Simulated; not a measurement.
# Calculated records

```
! title: Be3Co (Be on 75 % of the Co sites, one arrangement): core-level shifts
! method: DFT, r2SCAN, plane-wave PAW, default files, scalar-relativistic
! program: unnamed code
! settings of one run: cutoff 500 eV, 6×6×6 k-mesh, Fermi-Dirac occupations, smearing width 0.08 eV, collinear spin, photon energies (21.2, 100, 600, 1486.7, 5950) eV, gaussian fwhm 0.6 eV, lorentzian fwhm at zero 0.2 eV, lorentzian slope 0.03 eV per eV, sample temperature 77 K, light linear, analyser angle 10 deg from the beam (unpolarised) or the polarisation (linear), emission gaussian fwhm 0.3 eV, DOS method Gaussian, paw, PAW set soft 2, starting moments on Co, summing to 8 μB
! cost: 3 runs, 1.9 h in all on 4 threads of Intel Xeon at 2.50GHz (Skylake/Cascade Lake), shared host (the runs of this entry)
! notes: In doubt: the core-hole state may not be the lowest (in some of the runs), which bears on core levels. The run is spin-polarised, with a total moment of 4.14 μB a cell (absolute 5.25). The program’s warnings: moment headroom below auto and stability check not made. r²SCAN tends to overstate moments in itinerant metals.
! spread of the Be level over the listed sites: 0.28 eV
! spread of the Co level over the listed sites: 0.28 eV
! strongest listed peak within 13 eV of the zero, at 1486.7 eV: 1.9 eV binding, mostly Co 3d
! strongest listed peak within 13 eV of the zero, at 21.2 eV: 2.9 eV binding, mostly Co 3d
! Co 3d centre of the filled part: -2.57 eV (8.2 states an atom)
CELL_PARAMETERS angstrom
-3.32310 1.91901 3.83407
-3.06825 1.72939 -3.49641
-2.67268 -4.27205 3.64251
ATOMIC_POSITIONS crystal
Be 0.92733 0.67303 0.74309
Be 0.41687 0.16938 0.75615
Co 0.31533 0.79643 0.48314
Be 0.78982 0.30385 0.50949
Be 0.67919 0.92217 0.24801
Co 0.15496 0.42997 0.25642
Be 0.54828 0.54509 0.99786
Co 0.03847 0.03656 0.00192
Be 0.29299 0.28531 0.49704
Be 0.77223 0.79421 0.51221
Be 0.67274 0.40985 0.24626
Be 0.15380 0.91287 0.25035
Be 0.04051 0.53560 0.99223
Co 0.54170 0.02928 0.00238
Be 0.91636 0.15247 0.74997
Be 0.40609 0.67061 0.75347
```

[Logs are printed without paths, hosts, clocks, repeated set-up lines and the standing remarks that a program may print on its own settings, such as how far it seeks lower states.]

[Hosts, paths, dates, database ids (printed as entryN), source tags and the programs' standing remarks are cut or masked in the printed files.]

[Maps of the electrostatic potential energy from the program leave out the sawtooth potential of an applied field or a dipole correction, so their vacuum need not be flat; work functions include it.]
